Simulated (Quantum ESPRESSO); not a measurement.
# MgS (F-43m): from the cell to the phonon bands, part 2 of 3

How does MgS (F-43m) vibrate, and is this structure a minimum?

Quantum ESPRESSO 7.5; DFT LDA, scalar-relativistic, plane waves, PseudoDojo norm-conserving pseudopotentials.

So far. Step 2 (A probe with smearing): A gap of 3.2 eV opens on this mesh, so the crystal is taken as an insulator; the start stands at -2.1 GPa. Step 4 (Self-consistent run for the response): The cell stands at -0.004 GPa, close enough for phonons.

### 6. Self-consistent run for the response, volume × 0.97

Bonds stiffen under compression, so frequencies follow the volume; the atoms are not relaxed anew.

File scf.in:

```
&CONTROL
  calculation = 'scf'
  prefix      = 'x'
  outdir      = './tmp'
  pseudo_dir  = './pseudo'
  tprnfor     = .true.
  tstress     = .true.
/
&SYSTEM
  ibrav       = 2
  celldm(1)   = 10.46867115
  nat         = 2
  ntyp        = 2
  ecutwfc     = 92.0
  occupations = 'fixed'
  nbnd        = 10
/
&ELECTRONS
  conv_thr         = 1.0d-12
  mixing_beta      = 0.7
  electron_maxstep = 100
/
ATOMIC_SPECIES
 Mg     24.3050  Mg.upf
 S      32.0600  S.upf
ATOMIC_POSITIONS crystal
 Mg     0.000000000   0.000000000   0.000000000
 S      0.750000000   0.750000000   0.750000000
K_POINTS automatic
 8 8 8 0 0 0
```

Command:

```
$ OMP_NUM_THREADS=1 mpirun -n 4 pw.x -nk 4 -in scf.in > scf.out
```

Log:

```text
[banners, grids, parts of the stress and lines that vanish by symmetry left out]
[banner, memory and clock lines left out]
Program PWSCF v.7.5

[...]
kinetic-energy cutoff     =      92.0000  Ry
     charge density cutoff     =     368.0000  Ry
     scf convergence threshold =      1.0E-12
[...]
Exchange-correlation= SLA  PW   NOGX NOGC
                           (   1   4   0   0   0   0   0)
[...]
24 Sym. Ops. (no inversion) found
[...]
number of k points=    29
[...]
End of self-consistent calculation
[...]
highest occupied, lowest unoccupied level (ev):     3.4694    6.9769
!    total energy              =    -140.88559803 Ry
[...]
convergence has been achieved in  11 iterations
[...]
atom    1 type  1   force =     0.00000000    0.00000000   -0.00000000
     atom    2 type  2   force =    -0.00000000   -0.00000000    0.00000000
     Total force =     0.000000     Total SCF correction =     0.000000
[...]
total   stress  (Ry/bohr**3)                   (kbar)     P=       19.86
[...]
XML data file, charge density, pseudopotentials, collected wavefunctions
```

Elapsed: 6.2 s, on 4 MPI ranks of Arm Neoverse V2, shared host.

Numbers from this step:

| Item | Value |
| --- | --- |
| volume per atom | 21.25 Å³ |
| pressure | 1.986 GPa |
| gap on the k-mesh | 3.507 eV |

### 7. Linear response at Γ, volume × 0.97

File ph.in:

```
phonons
&INPUTPH
  prefix = 'x'
  outdir = './tmp'
  fildyn = 's.dyn'
  tr2_ph = 1.0d-18
  epsil  = .true.
/
0.000000000000 0.000000000000 0.000000000000
```

Command:

```
$ OMP_NUM_THREADS=1 mpirun -n 4 ph.x -nk 4 -in ph.in > ph.out
```

Log:

```text
[banners, grids, parts of the stress and lines that vanish by symmetry left out]
[banner, memory and clock lines left out]
Program PHONON v.7.5

     ./tmp/x.save/

     IMPORTANT: XC functional enforced from input :
     Exchange-correlation= PW
                           (   1   4   0   0   0   0   0)
     Any further DFT definition will be discarded
     Please, verify this is what you really want

     G-vector sticks info

     Reading collected, re-writing distributed wavefunctions in ./tmp/

     Number and degeneracy of irreps per q-point
       N         xq(1)         xq(2)         xq(3)   N irreps
       1   0.000000000   0.000000000   0.000000000       2
        3   3

     Calculation of q =    0.0000000   0.0000000   0.0000000

     phonons

     bravais-lattice index     =            2
     lattice parameter (alat)  =      10.4687  a.u.
     unit-cell volume          =     286.8235 (a.u.)^3
     number of atoms/cell      =            2
     number of atomic types    =            2
     kinetic-energy cut-off    =      92.0000  Ry
     charge density cut-off    =     368.0000  Ry
     convergence threshold     =      1.0E-18
     beta                      =       0.7000
     number of iterations used =            4
     Exchange-correlation= PW
                           (   1   4   0   0   0   0   0)

     celldm(1)=   10.46867  celldm(2)=    0.00000  celldm(3)=    0.00000
     celldm(4)=    0.00000  celldm(5)=    0.00000  celldm(6)=    0.00000

     crystal axes: (cart. coord. in units of alat)
               a(1) = ( -0.5000  0.0000  0.5000 )
               a(2) = (  0.0000  0.5000  0.5000 )
               a(3) = ( -0.5000  0.5000  0.0000 )

     reciprocal axes: (cart. coord. in units 2 pi/alat)
               b(1) = ( -1.0000 -1.0000  1.0000 )
               b(2) = (  1.0000  1.0000  1.0000 )
               b(3) = ( -1.0000  1.0000 -1.0000 )

     Atoms inside the unit cell:

     Cartesian axes

     site n.  atom      mass           positions (alat units)
        1  Mg     24.3050   tau(    1) = (    0.00000    0.00000    0.00000  )
        2  S      32.0600   tau(    2) = (   -0.75000    0.75000    0.75000  )

     Computing dynamical matrix for
                    q = (   0.0000000   0.0000000   0.0000000 )

     25 Sym.Ops. (with q -> -q+G )

     G cutoff = 1021.5772  (  34327 G-vectors)     FFT grid: ( 45, 45, 45)
     number of k points=    29
                       cart. coord. in units 2pi/alat
        k(    1) = (   0.0000000   0.0000000   0.0000000), wk =   0.0039062
        k(    2) = (  -0.1250000   0.1250000  -0.1250000), wk =   0.0312500
        k(    3) = (  -0.2500000   0.2500000  -0.2500000), wk =   0.0312500
        [... further k-points left out ...]

     PseudoPot. # 1 for Mg read from file:
     ./pseudo/Mg.upf
     Pseudo is Norm-conserving, Zval = 10.0
     Using radial grid of 1510 points,  4 beta functions with:
                l(1) =   0
                l(2) =   0
                l(3) =   1
                l(4) =   1

     PseudoPot. # 2 for S  read from file:
     ./pseudo/S.upf
     Pseudo is Norm-conserving + core correction, Zval =  6.0
     Using radial grid of 1132 points,  6 beta functions with:
                l(1) =   0
                l(2) =   0
                l(3) =   1
                l(4) =   1
                l(5) =   2
                l(6) =   2

     Mode symmetry, T_d (-43m)  point group:

     Electric field:
     Dielectric constant
     Born effective charges as d Force / d E

     Atomic displacements:
     There are    2 irreducible representations

     Representation     1      3 modes -  To be done

     Representation     2      3 modes -  To be done

     Alpha used in Ewald sum =   2.8000

     Electric Fields Calculation

      iter #   1   av.it.:   6.8
      thresh= 1.000E-02 alpha_mix =  0.700 |ddv_scf|^2 =  8.505E-08

      iter #   2   av.it.:  12.9
      thresh= 2.916E-05 alpha_mix =  0.700 |ddv_scf|^2 =  1.134E-08

      iter #   3   av.it.:  12.6
      thresh= 1.065E-05 alpha_mix =  0.700 |ddv_scf|^2 =  5.641E-11

      iter #   4   av.it.:  12.9
      thresh= 7.511E-07 alpha_mix =  0.700 |ddv_scf|^2 =  5.216E-13

      iter #   5   av.it.:  12.3
      thresh= 7.222E-08 alpha_mix =  0.700 |ddv_scf|^2 =  2.233E-15

      iter #   6   av.it.:  12.8
      thresh= 4.726E-09 alpha_mix =  0.700 |ddv_scf|^2 =  1.276E-17

      iter #   7   av.it.:  13.6
      thresh= 3.572E-10 alpha_mix =  0.700 |ddv_scf|^2 =  5.783E-20

     End of electric fields calculation

          Dielectric constant in cartesian axis

          (       4.221860575      -0.000000000       0.000000000 )
          (       0.000000000       4.221860575       0.000000000 )
          (       0.000000000      -0.000000000       4.221860575 )

          Effective charges (d Force / dE) in cartesian axis without acoustic sum rule applied (asr)

           atom    1  Mg    Mean Z*:        1.85704
      Ex  (        1.85704        0.00000        0.00000 )
      Ey  (        0.00000        1.85704        0.00000 )
      Ez  (        0.00000        0.00000        1.85704 )
           atom    2  S     Mean Z*:       -1.85955
      Ex  (       -1.85955       -0.00000        0.00000 )
      Ey  (        0.00000       -1.85955        0.00000 )
      Ez  (        0.00000        0.00000       -1.85955 )

          Effective charges Sum: Mean:       -0.00251
             -0.00251        0.00000        0.00000
              0.00000       -0.00251        0.00000
              0.00000        0.00000       -0.00251

          Effective charges (d Force / dE) in cartesian axis with asr applied:
           atom    1  Mg    Mean Z*:        1.85829
      E*x (        1.85829        0.00000        0.00000 )
      E*y (        0.00000        1.85829        0.00000 )
      E*z (        0.00000        0.00000        1.85829 )
           atom    2  S     Mean Z*:       -1.85829
      E*x (       -1.85829       -0.00000       -0.00000 )
      E*y (       -0.00000       -1.85829       -0.00000 )
      E*z (       -0.00000       -0.00000       -1.85829 )

     Representation #   1 modes #   1   2   3

     Self-consistent Calculation

      iter #   1   av.it.:   6.7
      thresh= 1.000E-02 alpha_mix =  0.700 |ddv_scf|^2 =  1.251E-07

      iter #   2   av.it.:  13.0
      thresh= 3.537E-05 alpha_mix =  0.700 |ddv_scf|^2 =  1.501E-08

      iter #   3   av.it.:  12.6
      thresh= 1.225E-05 alpha_mix =  0.700 |ddv_scf|^2 =  1.329E-10

      iter #   4   av.it.:  12.6
      thresh= 1.153E-06 alpha_mix =  0.700 |ddv_scf|^2 =  4.160E-13

      iter #   5   av.it.:  13.1
      thresh= 6.450E-08 alpha_mix =  0.700 |ddv_scf|^2 =  5.718E-15

      iter #   6   av.it.:  13.1
      thresh= 7.561E-09 alpha_mix =  0.700 |ddv_scf|^2 =  2.994E-17

      iter #   7   av.it.:  13.4
      thresh= 5.471E-10 alpha_mix =  0.700 |ddv_scf|^2 =  5.695E-20

     End of self-consistent calculation

     Convergence has been achieved

     Representation #   2 modes #   4   5   6

     Self-consistent Calculation

      iter #   1   av.it.:   8.9
      thresh= 1.000E-02 alpha_mix =  0.700 |ddv_scf|^2 =  1.363E-06

      iter #   2   av.it.:  13.8
      thresh= 1.168E-04 alpha_mix =  0.700 |ddv_scf|^2 =  1.137E-08

      iter #   3   av.it.:  13.8
      thresh= 1.066E-05 alpha_mix =  0.700 |ddv_scf|^2 =  1.278E-09

      iter #   4   av.it.:  13.0
      thresh= 3.574E-06 alpha_mix =  0.700 |ddv_scf|^2 =  1.894E-11

      iter #   5   av.it.:  13.5
      thresh= 4.352E-07 alpha_mix =  0.700 |ddv_scf|^2 =  1.899E-13

      iter #   6   av.it.:  13.6
      thresh= 4.358E-08 alpha_mix =  0.700 |ddv_scf|^2 =  8.342E-16

      iter #   7   av.it.:  13.6
      thresh= 2.888E-09 alpha_mix =  0.700 |ddv_scf|^2 =  1.788E-17

      iter #   8   av.it.:  13.9
      thresh= 4.228E-10 alpha_mix =  0.700 |ddv_scf|^2 =  2.142E-19

     End of self-consistent calculation

     Convergence has been achieved

     Number of q in the star =    1
     List of q in the star:
          1   0.000000000   0.000000000   0.000000000

          Dielectric constant in cartesian axis

          (       4.221860575      -0.000000000       0.000000000 )
          (       0.000000000       4.221860575       0.000000000 )
          (       0.000000000      -0.000000000       4.221860575 )

          Effective charges (d Force / dE) in cartesian axis without acoustic sum rule applied (asr)

           atom    1  Mg    Mean Z*:        1.85704
      Ex  (        1.85704        0.00000        0.00000 )
      Ey  (        0.00000        1.85704        0.00000 )
      Ez  (        0.00000        0.00000        1.85704 )
           atom    2  S     Mean Z*:       -1.85955
      Ex  (       -1.85955       -0.00000        0.00000 )
      Ey  (        0.00000       -1.85955        0.00000 )
      Ez  (        0.00000        0.00000       -1.85955 )

          Effective charges Sum: Mean:       -0.00251
             -0.00251        0.00000        0.00000
              0.00000       -0.00251        0.00000
              0.00000        0.00000       -0.00251

          Effective charges (d Force / dE) in cartesian axis with asr applied:
           atom    1  Mg    Mean Z*:        1.85829
      E*x (        1.85829        0.00000        0.00000 )
      E*y (        0.00000        1.85829        0.00000 )
      E*z (        0.00000        0.00000        1.85829 )
           atom    2  S     Mean Z*:       -1.85829
      E*x (       -1.85829       -0.00000       -0.00000 )
      E*y (       -0.00000       -1.85829       -0.00000 )
      E*z (       -0.00000       -0.00000       -1.85829 )

     Diagonalizing the dynamical matrix

     q = (    0.000000000   0.000000000   0.000000000 )

 **************************************************************************
     freq (    1) =       0.136391 [THz] =       4.549514 [cm-1]
     freq (    2) =       0.136391 [THz] =       4.549514 [cm-1]
     freq (    3) =       0.136391 [THz] =       4.549514 [cm-1]
     freq (    4) =      10.785399 [THz] =     359.762173 [cm-1]
     freq (    5) =      10.785399 [THz] =     359.762173 [cm-1]
     freq (    6) =      10.785399 [THz] =     359.762173 [cm-1]
 **************************************************************************

     Mode symmetry, T_d (-43m)  point group:

     freq (   1-   3) =          4.5  [cm-1]   --> T_2  G_15 P_4   I+R
     freq (   4-   6) =        359.8  [cm-1]   --> T_2  G_15 P_4   I+R
```

Run time: 1.9 min. Hardware: 4 MPI ranks; 7.4 min of CPU time.

Numbers from this step:

```
miss of the charge sum rule                                       : 0.002510 e
largest acoustic frequency at the zone centre before the sum rule : 4.55 cm⁻¹
highest optical zone-centre mode (no LO-TO term)                  : 359.8 cm⁻¹
lowest optical zone-centre mode                                   : 359.8 cm⁻¹
mean high-frequency dielectric constant                           : 4.222
largest Born charge in size (third of the trace)                  : 1.860 e
```

Optical modes; normalised displacements of the dynamical-matrix file. Modes at Γ, with each element's share of the kinetic energy:

| mode | frequency (cm⁻¹) | symmetry | Mg % | S % |
| --- | --- | --- | --- | --- |
| 1 | 359.8 | T2 | 57 | 43 |
| 2 | 359.8 | T2 | 57 | 43 |
| 3 | 359.8 | T2 | 57 | 43 |

Displacements in mode 2 (359.8 cm⁻¹), the largest set to 1:
```
Mg1  0.33  0.65  1.00
S2  -0.25 -0.49 -0.76
```

Born charge (rows field, columns displacement), before the sum rule (e), principal values of the symmetric part by kind of site:

| atom | atoms with these values | low | middle | high | mean |
| --- | --- | --- | --- | --- | --- |
| Mg1 | 1 | 1.86 | 1.86 | 1.86 | 1.86 |
| S2 | 1 | -1.86 | -1.86 | -1.86 | -1.86 |

In full for S2:

```
-1.86  0.00  0.00
 0.00 -1.86  0.00
 0.00  0.00 -1.86
```

High-frequency dielectric tensor:

```
4.22 0.00 0.00
0.00 4.22 0.00
0.00 0.00 4.22
```

The highest optical mode without the LO-TO term lies at 359.8 cm⁻¹.

### 8. Self-consistent run for the response, volume × 1.03

scf.in: that of step 6 with these lines changed.

```diff
@@ -10,3 +10,3 @@
   ibrav       = 2
-  celldm(1)   = 10.46867115
+  celldm(1)   = 10.68021645
   nat         = 2
```

Command:

```
$ OMP_NUM_THREADS=1 mpirun -n 4 pw.x -nk 4 -in scf.in > scf.out
```

Log:

```text
[banners, grids, parts of the stress and lines that vanish by symmetry left out]
[banner, memory and clock lines left out]
Program PWSCF v.7.5

[...]
kinetic-energy cutoff     =      92.0000  Ry
     charge density cutoff     =     368.0000  Ry
     scf convergence threshold =      1.0E-12
[...]
Exchange-correlation= SLA  PW   NOGX NOGC
                           (   1   4   0   0   0   0   0)
[...]
24 Sym. Ops. (no inversion) found
[...]
number of k points=    29
[...]
End of self-consistent calculation
[...]
highest occupied, lowest unoccupied level (ev):     2.9529    6.1568
!    total energy              =    -140.88565771 Ry
[...]
convergence has been achieved in  11 iterations
[...]
atom    1 type  1   force =    -0.00000000   -0.00000000    0.00000000
     atom    2 type  2   force =     0.00000000    0.00000000    0.00000000
     Total force =     0.000000     Total SCF correction =     0.000000
[...]
total   stress  (Ry/bohr**3)                   (kbar)     P=      -17.13
[...]
XML data file, charge density, pseudopotentials, collected wavefunctions
```

Elapsed: 6.6 s, on 4 MPI ranks; 26 s of CPU time.

Read from the output:

- volume per atom: 22.57 Å³
- pressure: -1.713 GPa
- gap on the k-mesh: 3.204 eV

(Part 2 of 3 ends here.)

[Host names and launcher messages were left out of these logs when they were recorded.]

[Logs are printed without paths, hosts, clocks, repeated set-up lines and the standing remarks that a program may print on its own settings, such as how far it seeks lower states.]

[Hosts, paths, dates, database ids (printed as entryN), source tags and the programs' standing remarks are cut or masked in the printed files.]
